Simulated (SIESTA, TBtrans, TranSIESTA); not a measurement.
# Transport through 4 layers of LiF(001) between Al(100) leads (relaxed at zero bias, lead layers held), part 3 of 4

Which level of theory is enough for the transmission of 4 layers of LiF(001) between Al(100) leads (relaxed at zero bias, lead layers held)? The current runs along the third cell vector; the first and last atoms are layers of the leads.

SIESTA 5.4.2, TranSIESTA 5.4.2 and TBtrans 5.4.2; PBE, numerical atomic orbitals (DZP), PseudoDojo norm-conserving files converted to PSML; other levels are named step by step (the session's first sound run).

So far. Step 3 (The electrode): SIESTA lists orbital radii in bohr. The longest on the lead's atoms, 7.97 bohr, is 4.22 Å, so two such orbitals overlap up to 8.43 Å; the nearest atoms of layers two apart are 10.30 Å apart. The projectors of the pseudopotentials let the Hamiltonian reach a little farther than the overlap. Step 4 (The junction at zero bias): The open region is not held to a fixed charge; it ends 4.4e-4 electron under neutrality, which is small.

**5. T(E) at 0 V**

This step: PBE, numerical atomic orbitals (DZP), PseudoDojo norm-conserving files converted to PSML; open system by non-equilibrium Green functions (TBtrans 5.4.2).

T(E) comes from the Green function of the saved Hamiltonian with both leads attached, energy by energy.

TBT.fdf

```
TS.Voltage 0 eV
%block TBT.k
  18 0 0 0.0
  0 18 0 0.0
  0 0 1 0.0
%endblock TBT.k
%block TBT.Contour.line
  from -0.62 eV to 0.62 eV
  delta 0.04 eV
  method mid-rule
%endblock TBT.Contour.line
TBT.T.Bulk true
TBT.DOS.Gf true
TBT.T.Eig 0
TBT.Elecs.Eta 0.0001 eV
%include DEV.fdf
```

On the command line:

```console
> OMP_NUM_THREADS=1 mpirun -n 4 tbtrans TBT.fdf > dzp.tbt0.out
```

Log:

```text
[set-up: chosen lines alone; mixer, timer, moment and ruler lines and repeats of a warning are left out throughout]
                           *  WELCOME TO TBtrans  *
reinit: Reading from file TBT.fdf
reinit: System Label: DEV
tbt: Number of transport k-points = 164
tbt: Electronic temperature (reference)             =  300.0000 K
tbt: No applied bias
tbt:           >> Electrodes <<
tbt: >> Left
tbt:   Chemical shift                               =    0.000000 eV
tbt:   Electronic temperature                       =  300.000000 K
tbt:   Electrode self-energy imaginary Eta          =  0.1000E-03 eV
tbt: >> Right
tbt:   Chemical shift                               =    0.000000 eV
tbt:   Electronic temperature                       =  300.000000 K
tbt:   Electrode self-energy imaginary Eta          =  0.1000E-03 eV
ts:              >> TBtrans contour <<
 Left principal cell is perfect!
 Right principal cell is perfect!
Region (12): [A]-device
  [ 5 -- 16 ]
  [ 1 -- 4 ]
  [ 17 -- 20 ]
  [ 12 -- 16 ]
Region (3): [TRI] device region
tbt: [memory] sum of electrode and sparse: 11.665 MB
tbt: Estimated file size of DEV.TBT.nc: 4.567 MB
[...]
Currents (ensure entire Fermi function window):
Left -> Right, V [V] / I [A]:  0.00000     V /  0.00000     A
Left -> Right, V [V] / P [W]:  0.00000     V /  0.00000     W
```

Elapsed: 31 s, on 4 MPI ranks of Arm Neoverse V1, shared host; peak memory 0.2 GiB.

Numbers from this step:

| Item | Value |
| --- | --- |
| transmission at the Fermi level | 2.16e-6 |
| open channels of the lead | 1.682 |
| conductance | 3.53e-6 G₀ |
| conductance per area | 3.35e9 S/m² |

One spin. Table of transmission by energy, zero at the Fermi level:

```
energy (eV)  transmission
     -0.600        2.5e-6
     -0.560        2.5e-6
     -0.520        2.4e-6
     -0.480        2.3e-6
     -0.440        2.3e-6
     -0.400        3.1e-6
     -0.360        2.3e-6
     -0.320        2.1e-6
     -0.280        2.1e-6
     -0.240        2.3e-6
     -0.200        9.0e-6
     -0.160        3.5e-6
     -0.120        1.3e-5
     -0.080        2.4e-6
     -0.040        3.9e-6
      0.000        2.2e-6
      0.040        6.6e-6
      0.080        2.3e-6
      0.120        2.2e-6
      0.160        2.3e-6
      0.200        2.4e-6
      0.240        2.5e-6
      0.280        4.7e-5
      0.320        2.6e-6
      0.360        2.6e-6
      0.400        2.8e-6
      0.440        3.2e-6
      0.480        4.8e-6
      0.520        3.2e-5
      0.560        1.5e-5
      0.600        1.1e-5
```

At the mean Fermi level; k in fractions of b1, b2. Transmission by k, the first 40 of 164 rows:

```
      k1       k2    weight        t
 -0.4444        0  0.006173  1.16e-5
 -0.3889        0  0.006173  3.60e-8
 -0.3333        0  0.006173  6.52e-7
 -0.2778        0  0.006173  9.77e-7
 -0.2222        0  0.006173  7.55e-6
 -0.1667        0  0.006173  2.11e-6
 -0.1111        0  0.006173  9.94e-8
-0.05556        0  0.006173  4.30e-7
       0        0  0.003086  9.44e-7
     0.5        0  0.003086  6.83e-6
 -0.4444  0.05556  0.006173  1.02e-5
 -0.3889  0.05556  0.006173  5.34e-7
 -0.3333  0.05556  0.006173  6.28e-7
 -0.2778  0.05556  0.006173  9.77e-7
 -0.2222  0.05556  0.006173  6.10e-6
 -0.1667  0.05556  0.006173  2.48e-6
 -0.1111  0.05556  0.006173  3.07e-7
-0.05556  0.05556  0.006173  1.40e-7
       0  0.05556  0.006173  4.30e-7
 0.05556  0.05556  0.006173  1.40e-7
  0.1111  0.05556  0.006173  3.07e-7
  0.1667  0.05556  0.006173  2.48e-6
  0.2222  0.05556  0.006173  6.10e-6
  0.2778  0.05556  0.006173  9.77e-7
  0.3333  0.05556  0.006173  6.28e-7
  0.3889  0.05556  0.006173  5.34e-7
  0.4444  0.05556  0.006173  1.02e-5
     0.5  0.05556  0.006173  6.35e-6
 -0.4444   0.1111  0.006173  6.18e-6
 -0.3889   0.1111  0.006173  7.07e-6
 -0.3333   0.1111  0.006173  5.40e-7
 -0.2778   0.1111  0.006173  4.57e-7
 -0.2222   0.1111  0.006173  4.06e-6
 -0.1667   0.1111  0.006173  3.04e-6
 -0.1111   0.1111  0.006173  1.41e-6
-0.05556   0.1111  0.006173  3.07e-7
       0   0.1111  0.006173  9.94e-8
 0.05556   0.1111  0.006173  3.07e-7
  0.1111   0.1111  0.006173  1.41e-6
  0.1667   0.1111  0.006173  3.04e-6
```

Mulliken DOS an atom, one spin over height of the atomic layer and energy from the Fermi level.

Ten even steps from '_' (0.001 states/eV) to '@' (0.268 states/eV), each cell a mean:
```
**%%________%%**
##@@________@@##
**##________##**
++**________**++
++**________**++
##@@________@@##
##@@________@@##
**##________##**
****________****
****________****
**##________##**
**##________##**
++**________**++
++**________**++
**##________##**
++**________**++
++**________**++
++**________**++
++**________**++
==**________**==
==**________**==
++**________**++
```
Columns: height of the atomic layer (Å) from 9.12 to 24.4 (not evenly spaced); rows upwards: energy from the Fermi level (eV) from -0.6 to 0.6.

One spin. The open channels of the lead by energy, zero at the Fermi level:

```
energy (eV)  open channels of the lead
     -0.600                       1.53
     -0.560                       1.53
     -0.480                       1.52
     -0.440                       1.53
     -0.360                       1.51
     -0.320                       1.51
     -0.240                       1.53
     -0.200                       1.55
     -0.160                       1.56
     -0.080                       1.66
     -0.040                       1.71
      0.000                       1.68
      0.040                       1.71
      0.080                       1.70
      0.160                       1.70
      0.200                       1.75
      0.240                       1.77
      0.320                       1.74
      0.360                       1.66
      0.440                       1.70
      0.480                       1.70
      0.560                       1.68
      0.600                       1.75
```

One spin; device region. Density of states, device against energy, zero at the Fermi level; read off at these points:

energy (eV), density of states, device (states/eV) and a bar from the least value:
```
   -0.600       0.63 #
   -0.560       0.63 #
   -0.480       0.61 
   -0.440       0.62 
   -0.360       0.70 ####
   -0.320       0.62 
   -0.240       0.65 ##
   -0.200       0.83 #########
   -0.160       0.72 #####
   -0.080       0.69 ####
   -0.040       0.80 ########
    0.000       0.79 ########
    0.040       0.77 #######
    0.080       0.72 #####
    0.160       0.72 #####
    0.200       0.75 ######
    0.240       0.78 #######
    0.280       1.29 ##############################
    0.320       0.74 ######
    0.360       0.71 ####
    0.440       0.72 #####
    0.480       0.76 ######
    0.520       1.04 ###################
    0.560       0.89 ############
    0.600       0.87 ###########
```

The conductance is 3.5e-6 G0. That is a thermal mean; T at the Fermi level itself gives 2.2e-6 G0, and T(E) is not smooth near it. By hand: With G0 = 2e²/h = 77.48 µS, G = 3.5e-6 × 77.48 µS = 2.7e-4 µS, a resistance of 3.65 GΩ a cell. Per area that is a resistance of 298 Ω µm². The largest transmission lies at k = (-0.44, 0.00), 1.2e-5.

**6. Self-consistent junction, 0 V, case periodic cell**

This step: PBE, numerical atomic orbitals (DZP), PseudoDojo norm-conserving files converted to PSML; periodic run of the junction (SIESTA 5.4.2).

Changed here: periodic cell. A periodic run needs no contour and no self-energies in its cycle; at zero bias it agrees with the open one where the leads screen well.

DEV.fdf

```
SystemLabel DEV
NumberOfAtoms 20
NumberOfSpecies 3
%block ChemicalSpeciesLabel
  1 13 Al
  2 9 F
  3 3 Li
%endblock ChemicalSpeciesLabel
LatticeConstant 1.0 Ang
%block LatticeVectors
  2.856711 0.000000 0.000000
  0.000000 2.856711 0.000000
  0.000000 0.000000 33.510000
%endblock LatticeVectors
AtomicCoordinatesFormat Ang
%block AtomicCoordinatesAndAtomicSpecies
  0.000000 0.000000 1.010000 1
  1.428356 1.428356 3.030000 1
  0.000000 0.000000 5.050000 1
  1.428356 1.428356 7.070000 1
  0.000000 0.000000 9.121324 1
  1.428356 1.428356 11.134534 1
  1.428356 1.428356 13.773553 2
  0.000000 0.000000 13.758310 3
  0.000000 0.000000 15.745532 2
  1.428356 1.428356 15.748844 3
  1.428356 1.428356 17.764474 2
  0.000000 0.000000 17.761150 3
  0.000000 0.000000 19.736446 2
  1.428355 1.428355 19.751687 3
  0.000000 0.000000 22.375445 1
  1.428356 1.428356 24.388643 1
  0.000000 0.000000 26.440000 1
  1.428356 1.428356 28.460000 1
  0.000000 0.000000 30.480000 1
  1.428356 1.428356 32.500000 1
%endblock AtomicCoordinatesAndAtomicSpecies
XC.Functional GGA
XC.Authors PBE
PAO.BasisSize DZP
PAO.EnergyShift 0.01 Ry
PAO.SplitNorm 0.15
Mesh.Cutoff 300 Ry
ElectronicTemperature 300 K
Spin non-polarized
MaxSCFIterations 200
SCF.MustConverge true
SCF.DM.Tolerance 0.0001
SCF.H.Tolerance 0.001 eV
SCF.Mixer.Method Pulay
SCF.Mixer.Weight 0.05
SCF.Mixer.History 10
WriteMullikenPop 1
PAO.Polarization.NonPerturbative true
%block kgrid.MonkhorstPack
  10 0 0 0.0
  0 10 0 0.0
  0 0 2 0.0
%endblock kgrid.MonkhorstPack
%block TS.Elecs
  Left
  Right
%endblock TS.Elecs
%block TS.Elec.Left
  HS ELEC.TSHS
  DM-init bulk
  chemical-potential Left
  semi-inf-direction -A3
  electrode-position 1
  bulk true
  Eta 0.0001 eV
  Out-of-core true
  tbt.Out-of-core false
%endblock TS.Elec.Left
%block TS.Elec.Right
  HS ELEC.TSHS
  DM-init bulk
  chemical-potential Right
  semi-inf-direction +A3
  electrode-position end -1
  bulk true
  Eta 0.0001 eV
  Out-of-core true
  tbt.Out-of-core false
%endblock TS.Elec.Right
%block TS.ChemPots
  Left
  Right
%endblock TS.ChemPots
%block TS.ChemPot.Left
  mu V/2
  contour.eq
    begin
      C-Left
      T-Left
    end
%endblock TS.ChemPot.Left
%block TS.Contour.C-Left
  part circle
  from -70.0 eV + V/2 to -10 kT + V/2
  points 40
  method g-legendre
%endblock TS.Contour.C-Left
%block TS.Contour.T-Left
  part tail
  from prev to inf
  points 10
  method g-fermi
%endblock TS.Contour.T-Left
%block TS.ChemPot.Right
  mu -V/2
  contour.eq
    begin
      C-Right
      T-Right
    end
%endblock TS.ChemPot.Right
%block TS.Contour.C-Right
  part circle
  from -70.0 eV - V/2 to -10 kT - V/2
  points 40
  method g-legendre
%endblock TS.Contour.C-Right
%block TS.Contour.T-Right
  part tail
  from prev to inf
  points 10
  method g-fermi
%endblock TS.Contour.T-Right
TS.Elecs.Neglect.Principal true
TS.Contours.Eq.Pole 2.5 eV
%block TS.Contours.nEq
  neq
%endblock TS.Contours.nEq
%block TS.Contour.nEq.neq
  part line
  from -|V|/2 - 5 kT to |V|/2 + 5 kT
  delta 0.02 eV
  method mid-rule
%endblock TS.Contour.nEq.neq
Diag.ParallelOverK true
SaveElectrostaticPotential true
DM.UseSaveDM true
SolutionMethod diagon
TS.HS.Save true
```

On the command line:

```console
> OMP_NUM_THREADS=1 mpirun -n 4 siesta DEV.fdf > periodic.scf0.out
```

Log:

```text
[...]
initatomlists: Number of atoms, orbitals, and projectors:     20   232   300
siesta: k-grid: Number of k-points = 116
Attempting to read DM from file... Failed...
InitMesh: MESH = 30 x 30 x 360 = 324000
[...]
iscf     Eharris(eV)        E_KS(eV)     FreeEng(eV)     dDmax    Ef(eV) dHmax(eV)
[...]
scf:   19    -4233.628821    -4233.628821    -4233.641373  0.000115 -5.269387  0.004788
   scf:   20    -4233.628822    -4233.628822    -4233.641374  0.000206 -5.268923  0.001615
   scf:   21    -4233.628822    -4233.628822    -4233.641374  0.000062 -5.268792  0.001152
   scf:   22    -4233.628822    -4233.628822    -4233.641375  0.000019 -5.268761  0.000891
[...]
SCF Convergence by DM+H criterion
max |DM_out - DM_in|         :     0.0000191136
max |H_out - H_in|      (eV) :     0.0008912033
SCF cycle converged after 22 iterations
siesta:         Total =   -4233.628822
siesta:         Fermi =      -5.268761
Job completed
```

It took 98 s on 4 MPI ranks; peak memory 1.2 GiB.

Counted from each run's Fermi level, the end layer's on-site energies lie 0.0057 eV from those of the bulk electrode, a small step on average.

**7. Transmission at zero bias, case periodic cell**

This step: PBE, numerical atomic orbitals (DZP), PseudoDojo norm-conserving files converted to PSML; Hamiltonian of the periodic cell between leads' self-energies (TBtrans 5.4.2).

Changes to TBT.fdf since step 5:

```diff
@@ -1,2 +1,3 @@
 TS.Voltage 0 eV
+TBT.HS DEV.TSHS
 %block TBT.k
```

On the command line:

```console
> OMP_NUM_THREADS=1 mpirun -n 4 tbtrans TBT.fdf > periodic.tbt0.out
```

Log:

```text
[set-up: chosen lines alone; mixer, timer, moment and ruler lines and repeats of a warning are left out throughout]
                           *  WELCOME TO TBtrans  *
reinit: Reading from file TBT.fdf
reinit: System Label: DEV
tbt: Number of transport k-points = 164
tbt: Electronic temperature (reference)             =  300.0000 K
tbt: No applied bias
tbt:           >> Electrodes <<
tbt: >> Left
tbt:   Chemical shift                               =    0.000000 eV
tbt:   Electronic temperature                       =  300.000000 K
[...]
tbt:   Chemical shift                               =    0.000000 eV
tbt:   Electronic temperature                       =  300.000000 K
tbt:   Electrode self-energy imaginary Eta          =  0.1000E-03 eV
ts:              >> TBtrans contour <<
 Left principal cell is perfect!
 Right principal cell is perfect!
Region (12): [A]-device
  [ 5 -- 16 ]
  [ 1 -- 4 ]
  [ 17 -- 20 ]
  [ 12 -- 16 ]
Region (3): [TRI] device region
tbt: [memory] sum of electrode and sparse: 11.665 MB
tbt: Estimated file size of DEV.TBT.nc: 4.567 MB
[...]
Currents (ensure entire Fermi function window):
Left -> Right, V [V] / I [A]:  0.00000     V /  0.00000     A
Left -> Right, V [V] / P [W]:  0.00000     V /  0.00000     W
```

Run time: 31 s. Hardware: 4 MPI ranks; peak memory 0.22 GiB.

One spin. Table of transmission by energy, zero at the Fermi level:

```
energy (eV)  transmission
     -0.600        2.5e-6
     -0.560        2.5e-6
     -0.480        2.2e-6
     -0.440        2.2e-6
     -0.360        2.5e-6
     -0.320        2.1e-6
     -0.240        2.3e-6
     -0.200        2.2e-6
     -0.160        4.2e-6
     -0.120        2.6e-5
     -0.080        2.5e-6
     -0.040        2.5e-6
      0.000        2.3e-6
      0.040        1.4e-5
      0.080        2.4e-6
      0.160        2.3e-6
      0.200        2.4e-6
      0.240        2.5e-6
      0.280        2.4e-4
      0.320        2.8e-6
      0.360        2.7e-6
      0.440        3.2e-6
      0.480        4.3e-6
      0.520        2.2e-5
      0.560        7.0e-6
      0.600        1.7e-5
```

The conductance is 4.5e-6 G0, 28 % over that of the case PBE, DZP. That is a thermal mean; T at the Fermi level itself gives 2.3e-6 G0, and T(E) is not smooth near it. One point of the energy grid, at +0.04 eV, carries about 58 % of the thermally weighted sum, so the grid doesn't resolve T(E) there and the value is uncertain. Per area that is a resistance of 232 Ω µm².

**8. Self-consistent junction, 0 V, case basis SZP, periodic cell**

This step: PBE, numerical atomic orbitals (SZP), PseudoDojo norm-conserving files converted to PSML; periodic run of the junction (SIESTA 5.4.2).

Changed here: basis SZP, periodic cell. A smaller basis is cheaper as a rule and a larger one more complete; the conductance shows what that is worth. The electrode was run again at this level first.

Changes to DEV.fdf since step 6:

```diff
@@ -39,3 +39,3 @@
 XC.Authors PBE
-PAO.BasisSize DZP
+PAO.BasisSize SZP
 PAO.EnergyShift 0.01 Ry
```

On the command line:

```console
> OMP_NUM_THREADS=1 mpirun -n 4 siesta DEV.fdf > szp.scf0.out
```

Log:

```text
[...]
initatomlists: Number of atoms, orbitals, and projectors:     20   164   300
siesta: k-grid: Number of k-points = 116
Attempting to read DM from file... Failed...
InitMesh: MESH = 30 x 30 x 360 = 324000
[...]
iscf     Eharris(eV)        E_KS(eV)     FreeEng(eV)     dDmax    Ef(eV) dHmax(eV)
[...]
scf:   21    -4229.724822    -4229.724822    -4229.739131  0.000016 -5.189967  0.002785
   scf:   22    -4229.724823    -4229.724822    -4229.739131  0.000021 -5.189891  0.002248
   scf:   23    -4229.724823    -4229.724823    -4229.739131  0.000024 -5.189794  0.001448
   scf:   24    -4229.724821    -4229.724822    -4229.739131  0.000021 -5.189735  0.000326
[...]
SCF Convergence by DM+H criterion
max |DM_out - DM_in|         :     0.0000214574
max |H_out - H_in|      (eV) :     0.0003259605
SCF cycle converged after 24 iterations
siesta:         Total =   -4229.724822
siesta:         Fermi =      -5.189735
Job completed
```

It took 68 s on 4 MPI ranks; peak memory 1.1 GiB.

Counted from each run's Fermi level, the end layer's on-site energies lie 0.012 eV from those of the bulk electrode, a small step on average. The largest force on an atom between the electrode layers is 0.60 eV/Å.

**9. T(E) at 0 V, case basis SZP, periodic cell**

This step: PBE, numerical atomic orbitals (SZP), PseudoDojo norm-conserving files converted to PSML; Hamiltonian of the periodic cell between leads' self-energies (TBtrans 5.4.2).

TBT.fdf is that of step 7.

On the command line:

```console
> OMP_NUM_THREADS=1 mpirun -n 4 tbtrans TBT.fdf > szp.tbt0.out
```

Log:

```text
[set-up: chosen lines alone; mixer, timer, moment and ruler lines and repeats of a warning are left out throughout]
                           *  WELCOME TO TBtrans  *
reinit: Reading from file TBT.fdf
reinit: System Label: DEV
tbt: Number of transport k-points = 164
tbt: Electronic temperature (reference)             =  300.0000 K
tbt: No applied bias
tbt:           >> Electrodes <<
tbt: >> Left
tbt:   Chemical shift                               =    0.000000 eV
tbt:   Electronic temperature                       =  300.000000 K
[...]
tbt:   Chemical shift                               =    0.000000 eV
tbt:   Electronic temperature                       =  300.000000 K
tbt:   Electrode self-energy imaginary Eta          =  0.1000E-03 eV
ts:              >> TBtrans contour <<
 Left principal cell is perfect!
 Right principal cell is perfect!
Region (12): [A]-device
  [ 5 -- 16 ]
  [ 1 -- 4 ]
  [ 17 -- 20 ]
  [ 12 -- 16 ]
Region (3): [TRI] device region
tbt: [memory] sum of electrode and sparse: 7.215 MB
tbt: Estimated file size of DEV.TBT.nc: 3.248 MB
[...]
Currents (ensure entire Fermi function window):
Left -> Right, V [V] / I [A]:  0.00000     V /  0.00000     A
Left -> Right, V [V] / P [W]:  0.00000     V /  0.00000     W
```

Wall time 13 s (4 MPI ranks); peak memory 0.22 GiB.

One spin. Transmission against energy, zero at the Fermi level:

```
energy (eV)  transmission
     -0.600        3.3e-6
     -0.560        3.3e-6
     -0.520        2.9e-6
     -0.480        2.8e-6
     -0.440        2.7e-6
     -0.400        4.4e-6
     -0.360        2.6e-6
     -0.320        2.6e-6
     -0.280        2.6e-6
     -0.240        3.1e-6
     -0.200        6.0e-6
     -0.160        1.0e-5
     -0.120        4.3e-5
     -0.080        4.0e-6
     -0.040        6.2e-6
      0.000        4.7e-6
      0.040        1.3e-5
      0.080        3.4e-6
      0.120        3.0e-6
      0.160        3.1e-6
      0.200        3.2e-6
      0.240        3.6e-6
      0.280        2.5e-4
      0.320        3.7e-6
      0.360        3.1e-6
      0.400        3.1e-6
      0.440        3.3e-6
      0.480        3.6e-6
      0.520        5.4e-6
      0.560        2.1e-5
      0.600        1.5e-5
```

The conductance is 6.8e-6 G0, 1.9 times that of the case PBE, DZP. That is a thermal mean; T at the Fermi level itself gives 4.7e-6 G0, and T(E) is not smooth near it. Per area that is a resistance of 154 Ω µm².

(Continued in part 4 of 4.)

[Logs are printed without paths, hosts, clocks, repeated set-up lines and the standing remarks that a program may print on its own settings, such as how far it seeks lower states.]

[Hosts, paths, dates, database ids (printed as entryN), source tags and the programs' standing remarks are cut or masked in the printed files.]

[The hand estimate by Mott's formula is printed only where it lies within 25 % of the full integral.]
